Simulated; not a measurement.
# Scatterers in a As chain started as a strip of triangles

Aim: how strongly do single defects scatter electrons in this chain?

Main program and level: unnamed code; DFT PBE, plane waves, PAW; relaxation of a chain's period, in the first sound run; inputs show where later runs differ.

Most raw output is cut from this account.

### 1. Set-up

The cell holds 2 atoms: 2 As. Its edges and angles: a = 9.000 Å, b = 7.500 Å, c = 2.329 Å, α = 90.0°, β = 90.0°, γ = 90.0°. Vacuum lies along a and b. The structure's axis is c.

### 2. Relaxation of atoms and period

Band widths follow the bond lengths, so the chain is relaxed first. The atoms and the third cell vector are free; the box across stays fixed as vacuum. Moments are seeded so that a magnetic state can form if it lies lower. A Fermi-Dirac smearing is set since the result may be a metal. The pressure printed is a third of the stress's trace over the whole box, vacuum included; only the stress along the axis is relaxed.

The input, input.yaml:

```yaml
crystal:
  lattice:
    - [9.0, 0.0, 0.0]
    - [0.0, 7.5, 0.0]
    - [0.0, 0.0, 2.32883]
  atoms:
    - { symbol: As, position: [0.389462222, 0.5, 0.0], spin: 0.3 }
    - { symbol: As, position: [0.610537778, 0.5, 0.5], spin: 0.3 }
magnetization:
  spin_polarized: true
kpoints:
  mp_grid: { grid: [1, 1, 35] }
scf:
  occupations: { method: fermi_dirac, width: 0.05 }
hamiltonian:
  xc: pbe
relax:
  cell: { fix: [a, b, alpha, beta, gamma] }
  max_steps: 60
```

Command:

```console
$ dft run input.yaml --threads 4 --pin off --max-ram 8192MiB --backend cpu --events-out ev --progress --plain --runs-dir out
```

It took 16 s on 4 threads of Arm Neoverse V2, shared host; peak memory 0.5 GiB.

Step by step:

```tsv
step	energy less that of the first step (eV)	largest force component (eV/Å)	pressure (GPa)	volume (Å³)
1	0.0000	4.4763	7.96	157.20
2	-0.9567	1.4375	2.83	164.88
3	-1.1360	0.3568	0.99	169.52
4	-1.1688	0.0940	0.22	172.71
5	-1.1737	0.0551	-0.04	175.11
6	-1.1745	0.0048	0.02	174.46
7*	-1.1764	0.0048	0.04	174.46
8	-1.1764	0.0015	0.02	174.57
9*	-1.1764	0.0015	0.02	174.57
```

Relaxation steps marked * repeat the geometry before them on a plane-wave basis chosen anew for their cell, so energy and pressure can jump there.

The run keeps the 8 symmetry operations that it works with, so distortions that break them were not tested.

```tsv
cell as run	before	after	change
c (Å)	2.329	2.586	+11.1 %
```

The atoms that moved most (Å, along periodic axes as changes of fractional coordinates times the final cell, across vacuum about the mean position):

```tsv
atom	dx	dy	dz	length
As1	-0.136	0.000	0.000	0.136
As2	0.136	0.000	0.000	0.136
```

The relaxed structure:

```cif
data_structure
_symmetry_space_group_name_H-M 'P 1'
_symmetry_Int_Tables_number 1
_cell_length_a 9.0000
_cell_length_b 7.5000
_cell_length_c 2.5863
_cell_angle_alpha 90.000
_cell_angle_beta 90.000
_cell_angle_gamma 90.000
_cell_volume 174.57
loop_
_atom_site_label
_atom_site_type_symbol
_atom_site_fract_x
_atom_site_fract_y
_atom_site_fract_z
_atom_site_occupancy
As1 As 0.37439 0.50000 0.00000 1
As2 As 0.62561 0.50000 0.50000 1
```

This step gave:

- energy at zero smearing: -9710.5984 eV
- cell length along the wire: 2.586 Å

The cell's length comes to 2.586 Å with no moment.

### 3. Bands of the perfect wire

This step: DFT PBE, plane waves, PAW; channels and complex bands of a perfect chain.

At the relaxed period the Bloch states of the perfect chain are found at each energy: those that move forward count the open channels, and those that decay describe how a disturbance dies away inside the wire itself. An energy step of 0.035 eV is under the 0.039 eV that the program asks for its thermal average at 300 K.

The input, input.yaml:

```yaml
crystal:
  lattice:
    - [9.0, 0.0, 0.0]
    - [0.0, 7.5, 0.0]
    - [0.0, 0.0, 2.586277016]
  atoms:
    - { symbol: As, position: [0.374392725, 0.5, 0.0] }
    - { symbol: As, position: [0.625607275, 0.5, 0.5] }
kpoints:
  mp_grid: { grid: [1, 1, 31] }
scf:
  occupations: { method: fermi_dirac, width: 0.05 }
hamiltonian:
  xc: pbe
output:
  transmission:
    e_range: [-2, 2]
    de: 0.035
    kmesh: [1, 1]
    reduced_basis: true
    leads: [[0, 0]]
```

The job ended after 22 s (4 threads; peak memory 0.72 GiB; 78 s of CPU time).

This step gave:

| Item | Value |
| --- | --- |
| energy at zero smearing | -9710.5862 eV |
| channels at the energy nearest the Fermi level, one spin | 5 |
| conductance of the lead as this run defines it | 5.000 G₀ |
| band gap | 0 eV |

The open channels of the lead, one spin by energy, zero at the Fermi level:

```tsv
energy (eV)	open channels of the lead, one spin
-2.000	4
-1.895	2
-1.790	2
-1.685	2
-1.615	2
-1.510	2
-1.405	2
-1.300	2
-1.195	2
-1.090	2
-0.985	2
-0.915	2
-0.810	3
-0.705	3
-0.600	3
-0.495	3
-0.390	5
-0.285	5
-0.215	5
-0.110	5
-0.005	5
0.100	5
0.205	5
0.310	5
0.415	5
0.485	5
0.590	5
0.695	5
0.800	5
0.905	5
1.010	5
1.115	5
1.185	5
1.290	5
1.395	5
1.500	3
1.605	3
1.710	3
1.815	3
1.885	3
```

The slowest values at each energy, most degenerate partners merged, listed up to 1.5 1/Å. The Im kz of the slowest decaying states by energy, zero at the Fermi level:

```tsv
energy (eV)	decay 1 (Å⁻¹)	decay 2 (Å⁻¹)	decay 3 (Å⁻¹)	decay 4 (Å⁻¹)
-2.0000	0.556	1.06	1.17	1.29
-1.7550	0.0716	0.491	1.03	1.15
-1.5100	0.0919	0.415	0.999	1.12
-1.2650	0.0983	0.320	0.965	1.09
-0.9850	0.0935	0.144	0.925	1.05
-0.7400	0.0781	0.888	1.02	1.16
-0.4950	0.0429	0.849	0.988	1.13
-0.2500	0.808	0.955	1.10	1.21
-0.0050	0.764	0.920	1.07	1.19
0.2400	0.718	0.884	1.04	1.16
0.4850	0.667	0.847	1.01	1.13
0.7650	0.604	0.802	0.969	1.10
1.0100	0.541	0.760	0.935	1.07
1.2550	0.469	0.716	0.900	1.04
1.5000	0.0730	0.380	0.669	0.863
1.7450	0.152	0.257	0.618	0.825
```

By hand: the program gives 5.7393 × 10^14 S/m² over the cell's cross-section of 67.50 Å² = 6.750 × 10^-19 m², so one cell conducts 3.874 × 10^-4 S. Divided by G0 = 2e²/h = 7.748 × 10^-5 S this is 5.00 G0, a resistance of 2.58 kΩ.

At the computed energy nearest the Fermi level there are 5 channels a spin, and the thermal average gives 5.00 G₀.

### 4. Relaxing the junction

This step: DFT PBE, plane waves, PAW; relaxation of a junction in a chain, ends held.

System of this step: As chain started as a strip of triangles, one As replaced by C. The cell holds 18 atoms: 17 As and 1 C. Its edges and angles: a = 9.000 Å, b = 7.500 Å, c = 23.276 Å, α = 90.0°, β = 90.0°, γ = 90.0°. Regions: held atoms, 12 atoms (12 As); free atoms, 6 atoms (5 As and 1 C). Vacuum lies along a and b. The structure's axis is c.

6 atoms at the defect are free to relax, while 12 stay where the perfect chain has them, so that the ends still repeat as a lead.

The input, input.yaml:

```yaml
crystal:
  lattice:
    - [9.0, 0.0, 0.0]
    - [0.0, 7.5, 0.0]
    - [0.0, 0.0, 23.2764931437]
  atoms:
    - { symbol: As, position: [0.374392725, 0.5, 0.0] }
    - { symbol: As, position: [0.625607275, 0.5, 0.055555556] }
    - { symbol: As, position: [0.374392725, 0.5, 0.111111111] }
    - { symbol: As, position: [0.625607275, 0.5, 0.166666667] }
    - { symbol: As, position: [0.374392725, 0.5, 0.222222222] }
    - { symbol: As, position: [0.625607275, 0.5, 0.277777778] }
    - { symbol: As, position: [0.374392725, 0.5, 0.333333333] }
    - { symbol: As, position: [0.625607275, 0.5, 0.388888889] }
    - { symbol: C, position: [0.374392725, 0.5, 0.444444444] }
    - { symbol: As, position: [0.625607275, 0.5, 0.5] }
    - { symbol: As, position: [0.374392725, 0.5, 0.555555556] }
    - { symbol: As, position: [0.625607275, 0.5, 0.611111111] }
    - { symbol: As, position: [0.374392725, 0.5, 0.666666667] }
    - { symbol: As, position: [0.625607275, 0.5, 0.722222222] }
    - { symbol: As, position: [0.374392725, 0.5, 0.777777778] }
    - { symbol: As, position: [0.625607275, 0.5, 0.833333333] }
    - { symbol: As, position: [0.374392725, 0.5, 0.888888889] }
    - { symbol: As, position: [0.625607275, 0.5, 0.944444444] }
kpoints:
  mp_grid: { grid: [1, 1, 3] }
scf:
  occupations: { method: fermi_dirac, width: 0.05 }
hamiltonian:
  xc: pbe
relax:
  constraints: [{ sites: [0, 1, 2, 3, 4, 5, 12, 13, 14, 15, 16, 17] }]
  f_tol: 0.03
  max_steps: 40
```

Run time: 4.3 min. Hardware: 4 threads; peak memory 2.2 GiB.

Step by step (22 of 31):

```tsv
step	energy less that of the first step (eV)	largest force component (eV/Å)
1	0.0000	2.1072
2	-0.8302	2.1604
4	-1.6099	0.9076
5	-1.8343	0.9015
7	-2.1881	1.3609
8	-2.7417	0.9794
10	-3.1885	0.3539
11	-3.2444	0.6528
12	-3.4248	0.5764
14	-3.7917	0.6110
15	-3.8740	0.3571
17	-3.9768	0.3613
18	-4.0299	0.3373
20	-4.1994	0.1885
21	-4.2876	0.2421
22	-4.3724	0.2390
24	-4.5220	0.2039
25	-4.5715	0.1023
27	-4.6115	0.1480
28	-4.6160	0.0901
30	-4.6169	0.0351
31	-4.6170	0.0105
```

The atoms that moved most (Å):

```tsv
atom	dx	dy	dz	length
C9	3.238	0.000	1.222	3.461
As10	2.590	0.000	0.917	2.748
As7	1.415	0.000	0.949	1.704
As11	1.618	0.000	-0.231	1.635
As8	1.303	0.000	0.665	1.464
As12	0.994	0.000	0.185	1.011
```

Numbers from this step:

```
energy at zero smearing : -82789.9795 eV
```

The largest force component on a free atom ends at 0.010 eV/Å, under the limit of 0.03. C ends nearest to As at 1.88 Å, As at 1.89 Å and As at 1.98 Å. 5 atoms of the wire itself, hydrogen apart, moved by over 0.45 Å, up to 2.75 Å.

### 5. Transmission between the leads

This step: DFT PBE, plane waves, PAW; transmission of a junction in a chain.

The cell is now read as a scatterer between two semi-infinite leads, named by two sites one period apart. The scattering states in its self-consistent potential are matched to the leads' states at each energy. One point across is taken, as for a wire in vacuum.

The input, input.yaml:

```yaml
crystal:
  lattice:
    - [9.0, 0.0, 0.0]
    - [0.0, 7.5, 0.0]
    - [0.0, 0.0, 23.2764931437]
  atoms:
    - { symbol: As, position: [0.374392725, 0.5, -1.0e-10] }
    - { symbol: As, position: [0.625607275, 0.5, 0.0555555559] }
    - { symbol: As, position: [0.374392725, 0.5, 0.1111111109] }
    - { symbol: As, position: [0.625607275, 0.5, 0.1666666669] }
    - { symbol: As, position: [0.374392725, 0.5, 0.2222222219] }
    - { symbol: As, position: [0.625607275, 0.5, 0.2777777779] }
    - { symbol: As, position: [0.5315996146, 0.5, 0.3740959834] }
    - { symbol: As, position: [0.7704395769, 0.5, 0.4174775801] }
    - { symbol: C, position: [0.7341699946, 0.5, 0.4969400072] }
    - { symbol: As, position: [0.9134155668, 0.5, 0.5394154566] }
    - { symbol: As, position: [0.5542077793, 0.5, 0.5456468587] }
    - { symbol: As, position: [0.736086703, 0.5, 0.6190777697] }
    - { symbol: As, position: [0.374392725, 0.5, 0.6666666669] }
    - { symbol: As, position: [0.625607275, 0.5, 0.7222222219] }
    - { symbol: As, position: [0.374392725, 0.5, 0.7777777779] }
    - { symbol: As, position: [0.625607275, 0.5, 0.8333333329] }
    - { symbol: As, position: [0.374392725, 0.5, 0.8888888889] }
    - { symbol: As, position: [0.625607275, 0.5, 0.9444444444] }
kpoints:
  mp_grid: { grid: [1, 1, 6] }
scf:
  occupations: { method: fermi_dirac, width: 0.05 }
hamiltonian:
  xc: pbe
output:
  transmission:
    e_range: [-2, 2]
    de: 0.035
    kmesh: [1, 1]
    reduced_basis: true
    leads: [[16, 0]]
  dos: { projected: true, e_range: [-4, 3] }
  write_potential: true
  write_density: true
  volumetric_format: npy
  elf: true
```

The job ended after 2.3 min (4 threads; peak memory 3.7 GiB).

This step gave:

```yaml
energy_at_zero_smearing: -82789.9803 eV
transmission_at_the_energy_nearest_the_fermi_level_one_spin: 1.041
step_of_the_lead_s_hamiltonian: 156.5 meV
conductance_of_the_junction: 1.027 G₀
```

Transmission, one spin against energy, zero at the Fermi level:

energy (eV), transmission, one spin and a bar from the least value:
```
   -2.000       0.62 ############
   -1.790       0.77 ################
   -1.615       0.89 ###################
   -1.475       1.33 ##############################
   -1.405       1.06 #######################
   -1.195       1.14 #########################
   -1.160       1.22 ###########################
   -0.985       0.92 ####################
   -0.880       0.96 #####################
   -0.810       0.94 ####################
   -0.600       0.86 ##################
   -0.390       0.88 ###################
   -0.215       0.87 ##################
   -0.005       1.04 #######################
    0.205       0.97 #####################
    0.415       0.99 ######################
    0.590       1.02 ######################
    0.800       1.06 #######################
    0.870       1.07 ########################
    1.010       1.09 ########################
    1.115       1.11 ########################
    1.185       1.10 ########################
    1.395       0.13 
    1.605       0.16 #
    1.815       0.20 ##
```

Table of open channels of the lead, one spin by energy, zero at the Fermi level:

energy (eV), open channels of the lead, one spin and a bar from the least value:
```
   -2.000       2.00 
   -1.895       2.00 
   -1.790       2.00 
   -1.685       2.00 
   -1.615       2.00 
   -1.510       2.00 
   -1.405       2.00 
   -1.300       2.00 
   -1.195       2.00 
   -1.090       2.00 
   -0.985       3.00 ##########
   -0.915       3.00 ##########
   -0.810       3.00 ##########
   -0.705       3.00 ##########
   -0.600       3.00 ##########
   -0.495       5.00 ##############################
   -0.390       5.00 ##############################
   -0.285       5.00 ##############################
   -0.215       5.00 ##############################
   -0.110       5.00 ##############################
   -0.005       5.00 ##############################
    0.100       5.00 ##############################
    0.205       5.00 ##############################
    0.310       5.00 ##############################
    0.415       5.00 ##############################
    0.485       5.00 ##############################
    0.590       5.00 ##############################
    0.695       5.00 ##############################
    0.800       5.00 ##############################
    0.905       4.00 ####################
    1.010       5.00 ##############################
    1.115       5.00 ##############################
    1.185       5.00 ##############################
    1.290       5.00 ##############################
    1.395       3.00 ##########
    1.500       3.00 ##########
    1.605       3.00 ##########
    1.710       3.00 ##########
    1.815       4.00 ####################
    1.885       4.00 ####################
```

Projected DOS an atom over height of the atomic layer and energy from the Fermi level.  broadened by a Gaussian of 0.15 eV, since few k-points sample the long cell.

Ten even steps from '0' (0.07 states/eV) to '9' (1.91 states/eV), each cell a mean:
```
22214540023323122
33212110012243352
12112110011121312
55455110117234424
65564110226244436
22542310615331343
11451300927221362
12330100214222230
33221100013224212
53222221145145335
22122652665242222
21032772783322212
11023541352211211
12014630122200110
21115540012201111
41258330014522334
20133000002311112
12542001002453233
34552138222544333
66654349443457654
34432112112344422
23200023210011223
```
Columns: height of the atomic layer (Å) from 1.29 to 23.3 (not evenly spaced); rows upwards: energy from the Fermi level (eV) from -3.98 to 1.47.

Valence density in the ca plane at fractional y = 0.500, with atoms of As and C within 0.2 Å of it. It is the smooth field of the valence electrons, not physical close to the nuclei.

Ten steps, logarithmic in the rise over the least value, from '0' (0 e/Å³) to '9' (28 e/Å³), each cell a mean:
```
00000000000000000000000002466310000000000000
00000000000000000000000013699521000000000000
00000000000000000112210012698521100000000000
00000000000000000135531122455322221000000000
00000000000000001258852233322223553100000000
00111000011100001269963344321126985211111000
11233111123321001247743344321126996211232111
12476311246642111223222233322224663212576311
13799521269962112222111122334322221113898421
12688421258852235642100012478631111113787421
12344211234432258973100002599731000112354211
11222211122111258963100001477521001112222111
32111223221101135642000001233210012332111233
75211367521000012221000000111100124674212467
97312489841000001100000000000000126996212599
96312379731000000000000000000000025885212588
43111244320000000000000000000000012443111244
11100111110000000000000000000000001111100111
00000000000000000000000000000000000000000000
00000000000000000000000000000000000000000000
00000000000000000000000000000000000000000000
00000000000000000000000000000000000000000000
00000000000000000000000000111000000000000000
00000000000000000000000001222110000000000000
```
Columns run along c (16.0 Å, from fractional 0.11 to 0.80 of the cell), rows up along a (9.0 Å). Atoms in or near the plane, at fractional coordinates: As at (0.17, 0.63), As at (0.22, 0.37), As at (0.28, 0.63), As at (0.37, 0.53), As at (0.42, 0.77), C at (0.50, 0.73), As at (0.54, 0.91), As at (0.55, 0.55), As at (0.62, 0.74), As at (0.67, 0.37), As at (0.72, 0.63), As at (0.78, 0.37).

ELF in the ca plane at fractional y = 0.500, with atoms of As and C within 0.2 Å of it. It is the smooth field of the valence electrons, not physical close to the nuclei.

Ten even steps from '0' (0.00) to '9' (0.91), each cell a mean:
```
00000000000000026898620157756774100000000000
00000000000000037999851146433565322110000000
00000000011100038999862135422566655420000000
00122100134310038997764357644677777741011100
02455311367641026874346778964566567752234310
14677632588863015752247844762354236764567631
36777744688775214663358832762354225765677753
46655655775566434676546878963576456656546764
46433554653246655677533578754678655445333654
45422554552257754466520145522466532246423554
45555554555567752246520035522354211356655544
55556655666555653357630047754663124567655555
55555555676433676688730048888862256666544566
34545533566312578999730048999742476434445543
33555522366300379998620026888512675323556522
34655643477400157887410003553102786335666533
77645777787400024554200000100002687767766667
87523678886300001221000000000001577777644678
75311467764200000000000000000000256776422467
42100234432000000000000000110000013443211134
10000012210000000000000024665200000111000011
00000000000000000000000157898741000000000000
00000000000000001221000269999863000000000000
00000000000000013565200278999874100000000000
```
Columns run along c (16.0 Å, from fractional 0.11 to 0.80 of the cell), rows up along a (9.0 Å). Atoms in or near the plane, at fractional coordinates: As at (0.17, 0.63), As at (0.22, 0.37), As at (0.28, 0.63), As at (0.37, 0.53), As at (0.42, 0.77), C at (0.50, 0.73), As at (0.54, 0.91), As at (0.55, 0.55), As at (0.62, 0.74), As at (0.67, 0.37), As at (0.72, 0.63), As at (0.78, 0.37).

Electrostatic potential energy in the ca plane at fractional y = 0.500, with atoms of As and C within 0.2 Å of it. With pseudopotentials it is smooth inside the atoms' cores, unlike the true potential.

Values in eV, 13 rows by 16 columns, each cell a mean:
```
  3   3   3   3   3   3   3   2   1  -9  -6  -2   3   3   3   3
  3   3   3   3   3   3  -3 -10  -2 -10  -7  -5  -1   3   3   3
  2   1   2   2   1   2  -9   0 -13 -15  -9 -11 -11   0   1   2
 -5 -13  -3  -9 -10   0 -10  -7 -16 -17  -3  -5  -5  -7 -13  -3
-11   5 -11  -5  -5  -6 -12  -6  -3 -12 -13 -12 -10 -11   5 -11
-10 -10  -8 -12 -12 -11  -3  -4   1  -9   2  -6   0  -9 -10  -8
-10  -7 -10  -7  -3 -10  -5  -3   2  -9 -10  -3  -5  -9  -6 -10
 -8  -9  -4 -10   1  -2  -6   2   3   1  -1   1  -9  -7  -9  -4
 -7  -9  -4 -10   2   3   3   3   4   3   3   1  -9  -7  -8  -4
 -7   0  -8  -3   3   3   4   4   4   4   3   2  -5  -6   0  -8
  2   2   2   2   3   3   4   4   4   4   3   3   2   2   3   2
  3   3   3   3   3   4   4   4   3   3   3   3   3   3   3   3
  3   3   3   3   3   4   4   4   3  -4  -6   2   3   3   3   3
```
Columns run along c (16.0 Å, from fractional 0.11 to 0.80 of the cell; values clipped at the 3rd and 97th percentile), rows up along a (9.0 Å). Atoms in or near the plane, at fractional coordinates: As at (0.17, 0.63), As at (0.22, 0.37), As at (0.28, 0.63), As at (0.37, 0.53), As at (0.42, 0.77), C at (0.50, 0.73), As at (0.54, 0.91), As at (0.55, 0.55), As at (0.62, 0.74), As at (0.67, 0.37), As at (0.72, 0.63), As at (0.78, 0.37).

By hand: the program gives 1.1783 × 10^14 S/m² over the cell's cross-section of 67.50 Å² = 6.750 × 10^-19 m², so one cell conducts 7.954 × 10^-5 S. Divided by G0 = 2e²/h = 7.748 × 10^-5 S this is 1.03 G0, a resistance of 12.6 kΩ.

The conductance is 1.03 G₀, with 5 channels a spin open in the lead. The lead's Hamiltonian steps by 156.5 meV, which the program calls too much for a lead. The largest term of the program's error estimate is 20 %.

[end of part 1 of 2]

[Logs are printed without paths, hosts, clocks, repeated set-up lines and the standing remarks that a program may print on its own settings, such as how far it seeks lower states.]

[Hosts, paths, dates, database ids (printed as entryN), source tags and the programs' standing remarks are cut or masked in the printed files.]
